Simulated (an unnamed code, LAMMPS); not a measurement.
# How settings change the result for liquid acetonitrile at 298 K (114 atoms), part 2 of 3

One fixed geometry of liquid acetonitrile at 298 K (114 atoms) is solved on a ladder of settings. A setting counts as converged where the r.m.s. difference of forces stays under 1 % of the r.m.s. force.

unnamed code; Kohn-Sham DFT, PBE+D4, PAW (set soft_2), plane waves.

The cell: 38 C, 19 N and 57 H. The network of contacts between molecules at the start is that of the classical potential that made the cell. The density was typed from a rule of thumb and may lie off the real one at this temperature. Only the Γ point is sampled in the main run, in a cell whose shortest periodic width is 12 Å.

So far. Step 4 (Functional r2SCAN+D4 (500 eV)): Forces differ from the reference by 310 meV/Å r.m.s., 31 % of their size; the pressure by -1.4 GPa and the gap by +0.54 eV. It took 49 s and 11 cycles; the reference's time can't be set against it, since the two runs asked for unlike analyses.

### Step 5. Support functions high

The cell is solved in localised support functions.

This step: Kohn-Sham DFT, PBE+D4, PAW (set soft_2), localised support functions (high) (unnamed code).

input.yaml reads:

```yaml
crystal:
  lattice:
    - [11.83169, 0.0, 0.0]
    - [0.0, 11.83169, 0.0]
    - [0.0, 0.0, 11.83169]
  atoms:
    [... the 114 atom lines of step 3 ...]
kpoints:
  mp_grid: { grid: [1, 1, 1] }
hamiltonian:
  xc: pbe
  dispersion: d4
scf:
  occupations: { method: fixed }
  eigensolver: { kind: { support_functions: { accuracy: high } } }
  max_iter: 150
output:
  forces: true
  stress: true
  populations: true
  dos:
    method: { smearing: { sigma: 0.08 } }
    de: 0.1
    projected: { site_lists: { C: [C], H: [H], "N": ["N"] } }
  eigenvalues: true
```

On the command line:

```
$ dft run input.yaml --threads 4 --pin off --max-ram 8192MiB --backend cpu --events-out ev --progress --plain --runs-dir out
```

Numbers of over 12 decimals in the logs are rounded to 6 here.

The log of the run:

```text
Warning: scf.eigensolver.kind.support_functions: disabling space-group detection — the functions' gradient is summed over unrotated k-points, so no spatial operation reduces the k-mesh or symmetrises the density; time reversal is kept, so that k and −k are solved as one point where they differ and the mesh holds both, and exact exchange and, on two spinor components, a DFT+U term hold to it where the run has them: [...]
settings of this run that can trade accuracy for cost: scf.eigensolver.kind.support_functions [...]
[...]
Crystal: 114 atoms, lattice volume = 1656.305 Å³
Basis set: ecut = 420 eV, 32423 PW (Γ), exchange–correlation on 180×180×180 points (8 copies of the dense FFT grid, shifted against one another)
Bands: 183, of which v1, the nominal top of the filled ones, is band 152 counted from 1 (151 counted from 0)
Symmetry: 1 space group operations
k-points: 1
[...]
SCF iter   1: F=—  HF=-17768.664065 eV  |F-HF|=—  |Δ(HF+E_count)|=         —  Δρ=8.83e-2  dr2=1.42e2  ethr=1.00e-1
[...]
SCF iter  18: F=—  HF=-17737.250534 eV  |F-HF|=—  |Δ(HF+E_count)|=   1.06e-4  Δρ=7.84e-7  dr2=1.70e-8  ethr=1.38e-11  κ⁻¹=4.2e-5(r=7)
SCF iter  19: F=-17737.250605 eV  HF=-17737.250605 eV  |F-HF|=1.79e-9  |Δ(HF+E_count)|=   7.15e-5  Δρ=3.00e-7  dr2=3.42e-9  ethr=5.58e-12
SCF 1 converged in 19 iterations: F = -17737.251444 eV  dr2 = 3.42e-9
[...]
output.dos: on the support functions the solved levels are converged up to 6.609 eV from the Fermi level, so that the curves end at 6.102 eV, below the run's highest bands: a larger scf.n_extra_bands or scf.max_iter (beside forces or a stress its default or more) can extend them
SCF converged after 19 iterations
Stability not checked: this state was not tested for a lower state beside it, because the mixer in use, unlike msr1, does not test its closes by its own steps (another_mixer; see scf.mixing.algorithm and scf.lower_state_search)
Free energy (F): -17737.251444 eV
[...]
Internal energy: -17737.251444 eV  (E = F + TS)
E sigma→0 (E₀):  -17737.251444 eV
Fermi energy:    -3.451411 eV
[...]
Σ components = -17737.251444   (vs F -17737.251444, Δ=0.00e0)
--- Forces (eV/Å), atoms counted from 1 ---
  atom   1  C     -2.01959072     0.66707435     0.92535389
  atom   2  C      0.79798456    -1.63696905     0.11382883
  atom   3  N     -0.67303878     1.99516490    -0.15160588
  atom   4  H      1.00692523    -0.54890650     0.36193685
[...]
atom 114  H      0.14790330     0.63274039     1.17519484
  max |Σ_I F_I| component: 6.46e-4 eV/Å
--- Stress (GPa, compression-positive) ---
       -0.718171       0.363074      -0.250821
        0.363074      -1.165333      -0.196532
       -0.250821      -0.196531       0.744933
  P = ⅓ Tr σ = -0.3795 GPa (-3.795 kbar)
--- Band table (eV) ---
[...]
--- Löwdin populations: 114 sites ---
  site symbol       q [e]
     0      C      4.4878
     1      C      3.7663
     2      N      5.2314
[...]
113      H      0.7466
  spilling = 0.016069 (of n_electrons = 304.000000)
[...]
```

Elapsed: 4.2 min, on 4 threads of Arm Neoverse V2, shared host; peak memory 4.8 GiB.

The program notes that the band table was not solved further than the SCF left it and it switched symmetry off.

Keys that differ from the reference: support_functions.accuracy = "high" and scf.max_iter = 150.

Forces differ from the reference by 6.7 meV/Å r.m.s., 0.67 % of their size, within a tolerance of 1 %; the energy by -3.7 meV/atom and the pressure by -0.031 GPa. It took 4.2 min and 19 cycles; the reference's time can't be set against it, since the two runs asked for unlike analyses.

### Step 6. Cutoff 600 eV

The basis is enlarged, to see how much basis error the reference still holds. It goes from 420 to 600 eV.

This step: Kohn-Sham DFT, PBE+D4, PAW (set soft_2), plane waves (unnamed code).

input.yaml: that of step 5 with these lines changed.

```diff
@@ -14,4 +14,2 @@
   occupations: { method: fixed }
-  eigensolver: { kind: { support_functions: { accuracy: high } } }
-  max_iter: 150
 output:
@@ -25 +23,3 @@
   eigenvalues: true
+basis:
+  ecutwfc: "600 eV"
```

The log of the run:

```text
[...]
Crystal: 114 atoms, lattice volume = 1656.305 Å³
Basis set: ecut = 600 eV, 55467 PW (Γ), exchange–correlation on 192×192×192 points (8 copies of the dense FFT grid, shifted against one another)
Bands: 266, of which v1, the nominal top of the filled ones, is band 152 counted from 1 (151 counted from 0)
Symmetry: 1 space group operations
[...]
k-points: 1
[...]
SCF iter   1: F=—  HF=-17737.134322 eV  |F-HF|=—  |Δ(HF+E_count)|=         —  Δρ=3.35e-3  dr2=2.45e-1  ethr=1.77e-3  ⟨swp⟩=5.0  Hψ=915  notcnv=0  defer=105
[...]
SCF iter  10: F=—  HF=-17737.183100 eV  |F-HF|=—  |Δ(HF+E_count)|=   1.23e-7  Δρ=2.65e-6  dr2=1.47e-7  ethr=3.29e-11  ⟨swp⟩=16.0  Hψ=2079  notcnv=0
SCF iter  11: F=-17737.183100 eV  HF=-17737.183100 eV  |F-HF|=1.99e-8  |Δ(HF+E_count)|=   6.50e-9  Δρ=1.26e-6  dr2=3.22e-8  ethr=3.29e-11  ⟨swp⟩=5.0  Hψ=870  notcnv=0
SCF 1 converged in 11 iterations: F = -17737.183100 eV  dr2 = 3.22e-8
[...]
SCF converged after 11 iterations
Free energy (F): -17737.183100 eV
[...]
Internal energy: -17737.183100 eV  (E = F + TS)
E sigma→0 (E₀):  -17737.183100 eV
Fermi energy:    -3.451279 eV
[...]
Σ components = -17737.183100   (vs F -17737.183100, Δ=0.00e0)
--- Forces (eV/Å), atoms counted from 1 ---
  atom   1  C     -2.01941991     0.66663881     0.92541185
  atom   2  C      0.79735847    -1.63441692     0.11348214
  atom   3  N     -0.67232390     1.99120666    -0.15091463
  atom   4  H      1.00572560    -0.54835092     0.36123499
[...]
atom 114  H      0.14832634     0.63216556     1.17386191
  max |Σ_I F_I| component: 1.20e-4 eV/Å
--- Stress (GPa, compression-positive) ---
       -0.712456       0.361865      -0.251333
        0.361865      -1.156777      -0.197526
       -0.251334      -0.197526       0.752284
  P = ⅓ Tr σ = -0.3723 GPa (-3.723 kbar)
--- Band table (eV) ---
[...]
--- Löwdin populations: 114 sites ---
  site symbol       q [e]
     0      C      4.4877
     1      C      3.7664
     2      N      5.2314
[...]
113      H      0.7466
  spilling = 0.016067 (of n_electrons = 304.000000)
```

Wall time 25 s (4 threads); peak memory 2.5 GiB; 96 s of CPU time.

Forces differ from the reference by 5.4 meV/Å r.m.s., 0.54 % of their size, within a tolerance of 1 %; the energy by -3.1 meV/atom and the pressure by -0.024 GPa. It took 25 s and 11 cycles; the reference's time can't be set against it, since the two runs asked for unlike analyses.

### Step 7. K-mesh 2×2×2

Large cells are often run on few k-points; this run checks whether the reference had enough.

input.yaml: that of step 6 with these lines changed.

```diff
@@ -8,3 +8,3 @@
 kpoints:
-  mp_grid: { grid: [1, 1, 1] }
+  mp_grid: { grid: [2, 2, 2] }
 hamiltonian:
@@ -23,3 +23 @@
   eigenvalues: true
-basis:
-  ecutwfc: "600 eV"
```

The log of the run:

```text
[...]
Crystal: 114 atoms, lattice volume = 1656.305 Å³
Basis set: ecut = 420 eV, 32423 PW (Γ), exchange–correlation on 160×160×160 points (8 copies of the dense FFT grid, shifted against one another)
Bands: 266, of which v1, the nominal top of the filled ones, is band 152 counted from 1 (151 counted from 0)
Symmetry: 1 space group operations
[...]
k-points: 8
[...]
SCF iter   1: F=—  HF=-17736.775843 eV  |F-HF|=—  |Δ(HF+E_count)|=         —  Δρ=3.25e-3  dr2=2.43e-1  ethr=1.77e-3  ⟨swp⟩=5.0  Hψ=7278  notcnv=0  defer=865
[...]
SCF iter  10: F=—  HF=-17736.821663 eV  |F-HF|=—  |Δ(HF+E_count)|=   1.21e-7  Δρ=2.37e-6  dr2=1.18e-7  ethr=3.29e-11  ⟨swp⟩=17.4  Hψ=16468  notcnv=0
SCF iter  11: F=-17736.821663 eV  HF=-17736.821663 eV  |F-HF|=2.60e-8  |Δ(HF+E_count)|=  1.09e-10  Δρ=1.34e-6  dr2=3.72e-8  ethr=3.29e-11  ⟨swp⟩=4.1  Hψ=5820  notcnv=0
SCF 1 converged in 11 iterations: F = -17736.821663 eV  dr2 = 3.72e-8
[...]
SCF converged after 11 iterations
Free energy (F): -17736.821663 eV
[...]
Internal energy: -17736.821663 eV  (E = F + TS)
E sigma→0 (E₀):  -17736.821663 eV
Fermi energy:    -3.451218 eV
[...]
Σ components = -17736.821663   (vs F -17736.821663, Δ=0.00e0)
--- Forces (eV/Å), atoms counted from 1 ---
  atom   1  C     -2.02199090     0.65807930     0.92633269
  atom   2  C      0.79596111    -1.62492102     0.11184978
  atom   3  N     -0.67117039     1.98200484    -0.14938744
  atom   4  H      0.99956826    -0.54655759     0.35790016
[...]
atom 114  H      0.15234380     0.62996699     1.16771787
  max |Σ_I F_I| component: 1.27e-4 eV/Å
--- Stress (GPa, compression-positive) ---
       -0.688680       0.360666      -0.251302
        0.360667      -1.133106      -0.196977
       -0.251302      -0.196977       0.775444
  P = ⅓ Tr σ = -0.3488 GPa (-3.488 kbar)
--- Band table (eV; the first three rows and the last of 8) ---
[...]
--- Löwdin populations: 114 sites ---
  site symbol       q [e]
     0      C      4.4880
     1      C      3.7661
     2      N      5.2314
[...]
113      H      0.7465
  spilling = 0.016079 (of n_electrons = 304.000000)
```

The job ended after 2.2 min (4 threads; peak memory 5.7 GiB).

The program notes that it cut back its work space to fit the memory limit.

Forces differ from the reference by 0.52 meV/Å r.m.s., 0.052 % of their size, well within a tolerance of 1 %. It took 2.2 min and 11 cycles; the reference's time can't be set against it, since the two runs asked for unlike analyses.

### Step 8. Support functions low

The cell is solved in localised support functions.

This step: Kohn-Sham DFT, PBE+D4, PAW (set soft_2), localised support functions (low) (unnamed code).

input.yaml, the sections that differ from step 7:

```yaml
kpoints:
  mp_grid: { grid: [1, 1, 1] }
scf:
  occupations: { method: fixed }
  eigensolver: { kind: { support_functions: { accuracy: low } } }
  max_iter: 150
output:
  forces: true
  stress: true
  populations: true
  dos:
    method: { smearing: { sigma: 0.1 } }
    de: 0.1
    projected: { site_lists: { C: [C], H: [H], "N": ["N"] } }
  eigenvalues: true
# crystal, hamiltonian: as in step 7
```

The log of the run:

```text
[...]
Crystal: 114 atoms, lattice volume = 1656.305 Å³
Basis set: ecut = 420 eV, 32423 PW (Γ), exchange–correlation on 160×160×160 points (8 copies of the dense FFT grid, shifted against one another)
Bands: 183, of which v1, the nominal top of the filled ones, is band 152 counted from 1 (151 counted from 0)
Symmetry: 1 space group operations
k-points: 1
[...]
SCF iter   1: F=—  HF=-17768.411524 eV  |F-HF|=—  |Δ(HF+E_count)|=         —  Δρ=8.82e-2  dr2=1.41e2  ethr=1.00e-1
[...]
SCF iter  11: F=—  HF=-17737.245806 eV  |F-HF|=—  |Δ(HF+E_count)|=   7.79e-4  Δρ=3.43e-5  dr2=4.66e-5  ethr=1.18e-7  κ⁻¹=3.3e-5(r=7)
SCF iter  12: F=-17737.247031 eV  HF=-17737.247047 eV  |F-HF|=1.54e-5  |Δ(HF+E_count)|=   1.24e-3  Δρ=2.72e-5  dr2=1.97e-5  ethr=1.53e-8
SCF 1 converged in 12 iterations: F = -17737.252984 eV  dr2 = 1.97e-5
[...]
SCF converged after 12 iterations
[...]
Free energy (F): -17737.252984 eV
[...]
Internal energy: -17737.252984 eV  (E = F + TS)
E sigma→0 (E₀):  -17737.252984 eV
Fermi energy:    -3.452850 eV
[...]
Σ components = -17737.252984   (vs F -17737.252984, Δ=0.00e0)
--- Forces (eV/Å), atoms counted from 1 ---
  atom   1  C     -2.01949194     0.66681298     0.92506109
  atom   2  C      0.79829732    -1.63692404     0.11388533
  atom   3  N     -0.67315668     1.99556499    -0.15113176
  atom   4  H      1.00669492    -0.54902859     0.36203787
[...]
atom 114  H      0.14781523     0.63264575     1.17573583
  max |Σ_I F_I| component: 8.78e-3 eV/Å
--- Stress (GPa, compression-positive) ---
       -0.715688       0.363522      -0.250816
        0.363524      -1.163335      -0.196390
       -0.250824      -0.196402       0.747914
  P = ⅓ Tr σ = -0.3770 GPa (-3.770 kbar)
--- Band table (eV) ---
[...]
--- Löwdin populations: 114 sites ---
  site symbol       q [e]
     0      C      4.4877
     1      C      3.7664
     2      N      5.2313
[...]
113      H      0.7466
  spilling = 0.016070 (of n_electrons = 304.000000)
[...]
```

The job ended after 79 s (4 threads; peak memory 2.3 GiB; 5.1 min of CPU time).

Keys that differ from the reference: support_functions.accuracy = "low" and scf.max_iter = 150.

Forces differ from the reference by 7.0 meV/Å r.m.s., 0.70 % of their size, within a tolerance of 1 %; the energy by -3.7 meV/atom and the pressure by -0.029 GPa. It took 79 s and 12 cycles; the reference's time can't be set against it, since the two runs asked for unlike analyses.

### Step 9. R2SCAN+rVV10 (500 eV)

The model changes to r2SCAN+rVV10: the semilocal functional is swapped along with the treatment of dispersion, so the differences belong to both. Besides, the cutoff goes from 420 to 500 eV.

This step: Kohn-Sham DFT, r2SCAN+rVV10, PAW (set soft_2), plane waves (unnamed code).

input.yaml, the sections that differ from step 8:

```yaml
hamiltonian:
  xc: r2scan
  dispersion: rvv10
scf:
  occupations: { method: fixed }
output:
  forces: true
  stress: true
  populations: true
  dos:
    method: { smearing: { sigma: 0.08 } }
    de: 0.1
    projected: { site_lists: { C: [C], H: [H], "N": ["N"] } }
  eigenvalues: true
# crystal, kpoints: as in step 8
```

The log of the run:

```text
[...]
Crystal: 114 atoms, lattice volume = 1656.305 Å³
Basis set: ecut = 500 eV, 42115 PW (Γ), exchange–correlation on 400×400×400 points (64 copies of the dense FFT grid, shifted against one another)
Bands: 266, of which v1, the nominal top of the filled ones, is band 152 counted from 1 (151 counted from 0)
Symmetry: 1 space group operations
[...]
k-points: 1
[... 4 lines on functional and potentials left out ...]
rVV10 density: all electrons in the spheres
[...]
SCF iter   1: F=—  HF=-17763.902729 eV  |F-HF|=—  |Δ(HF+E_count)|=         —  Δρ=6.82e-3  dr2=8.74e-1  dr2_τ=1.14e1  ethr=1.77e-3  ⟨swp⟩=5.0  Hψ=915  notcnv=0  defer=106
[...]
SCF iter  10: F=—  HF=-17762.429325 eV  |F-HF|=—  |Δ(HF+E_count)|=   6.38e-6  Δρ=5.63e-6  dr2=7.06e-7  dr2_τ=7.62e-8  ethr=3.72e-10  ⟨swp⟩=3.0  Hψ=314  notcnv=0  defer=112
SCF iter  11: F=-17762.429326 eV  HF=-17762.429326 eV  |F-HF|=2.97e-7  |Δ(HF+E_count)|=   9.19e-7  Δρ=1.50e-6  dr2=5.94e-8  dr2_τ=7.99e-9  ethr=3.29e-11  ⟨swp⟩=16.0  Hψ=2219  notcnv=0
SCF 1 converged in 11 iterations: F = -17762.429326 eV  dr2 = 5.94e-8
[...]
SCF converged after 11 iterations
Free energy (F): -17762.429326 eV
[...]
Internal energy: -17762.429326 eV  (E = F + TS)
E sigma→0 (E₀):  -17762.429326 eV
Fermi energy:    -3.742289 eV
[...]
Σ components = -17762.429326   (vs F -17762.429326, Δ=0.00e0)
--- Forces (eV/Å), atoms counted from 1 ---
  atom   1  C     -2.00116859     0.83749390     0.90422713
  atom   2  C      0.97171245    -2.35305704     0.21678585
  atom   3  N     -0.82848564     2.84871849    -0.29989410
  atom   4  H      1.18385214    -0.63423420     0.45630853
[...]
atom 114  H      0.10284610     0.72488494     1.37985928
  max |Σ_I F_I| component: 1.42e-4 eV/Å
--- Stress (GPa, compression-positive) ---
       -1.916613       0.551131      -0.187960
        0.551131      -2.775683      -0.065757
       -0.187960      -0.065757      -0.604601
  P = ⅓ Tr σ = -1.7656 GPa (-17.656 kbar)
--- Band table (eV) ---
[...]
--- Löwdin populations: 114 sites ---
  site symbol       q [e]
     0      C      4.4822
     1      C      3.7575
     2      N      5.2487
[...]
113      H      0.7444
  spilling = 0.015987 (of n_electrons = 304.000000)
```

Wall time 2.5 min (4 threads); peak memory 5.3 GiB; 10 min of CPU time.

Keys that differ from the reference: hamiltonian.dispersion = "rvv10" and hamiltonian.xc = "r2scan".

Forces differ from the reference by 290 meV/Å r.m.s., 29 % of their size; the pressure by -1.4 GPa and the gap by +0.43 eV. It took 2.5 min and 11 cycles; the reference's time can't be set against it, since the two runs asked for unlike analyses.

### Step 10. Cost against change

Each row is set against the plane-wave reference (Kohn-Sham DFT, PBE+D4, PAW (set soft_2), plane waves; r.m.s. force component 1.00 eV/Å). Energies are set beside the reference only for runs with its functional, potentials and electron count. The program adds a Pulay correction for the finite basis to its stress, so pressure follows the cutoff otherwise than in a code without one. Times are for 4 threads of Arm Neoverse V2, shared host. The reference's time includes ELF and grids, which some other runs skip.

| run | Δ force, r.m.s. (meV/Å) | share of r.m.s. force (%) | Δ energy (meV/atom) | Δ pressure (GPa) | Δ gap (eV) | cycles | time | host memory (GiB) |
| --- | --- | --- | --- | --- | --- | --- | --- | --- |
| reference | - | - | - | - | - | 11 | 18 s | 1.6 |
| functional r2SCAN+D4 (500 eV) | 310 | 30.9 | - | -1.45 | 0.543 | 11 | 49 s | 4.0 |
| support functions high | 6.73 | 0.670 | -3.73 | -0.0314 | 2.0e-4 | 19 | 4.2 min | 4.8 |
| cutoff 600 eV | 5.45 | 0.542 | -3.13 | -0.0242 | 2.0e-4 | 11 | 25 s | 2.5 |
| k-mesh 2×2×2 | 0.524 | 0.0521 | 0.0404 | -6.0e-4 | 0 | 11 | 2.2 min | 5.7 |
| support functions low | 7.01 | 0.698 | -3.74 | -0.0289 | 0.0015 | 12 | 79 s | 2.3 |
| r2SCAN+rVV10 (500 eV) | 290 | 28.8 | - | -1.42 | 0.431 | 11 | 2.5 min | 5.3 |

(Part 2 of 3 ends here.)

[Logs are printed without paths, hosts, clocks, repeated set-up lines and the standing remarks that a program may print on its own settings, such as how far it seeks lower states.]

[Hosts, paths, dates, database ids (printed as entryN), source tags and the programs' standing remarks are cut or masked in the printed files.]
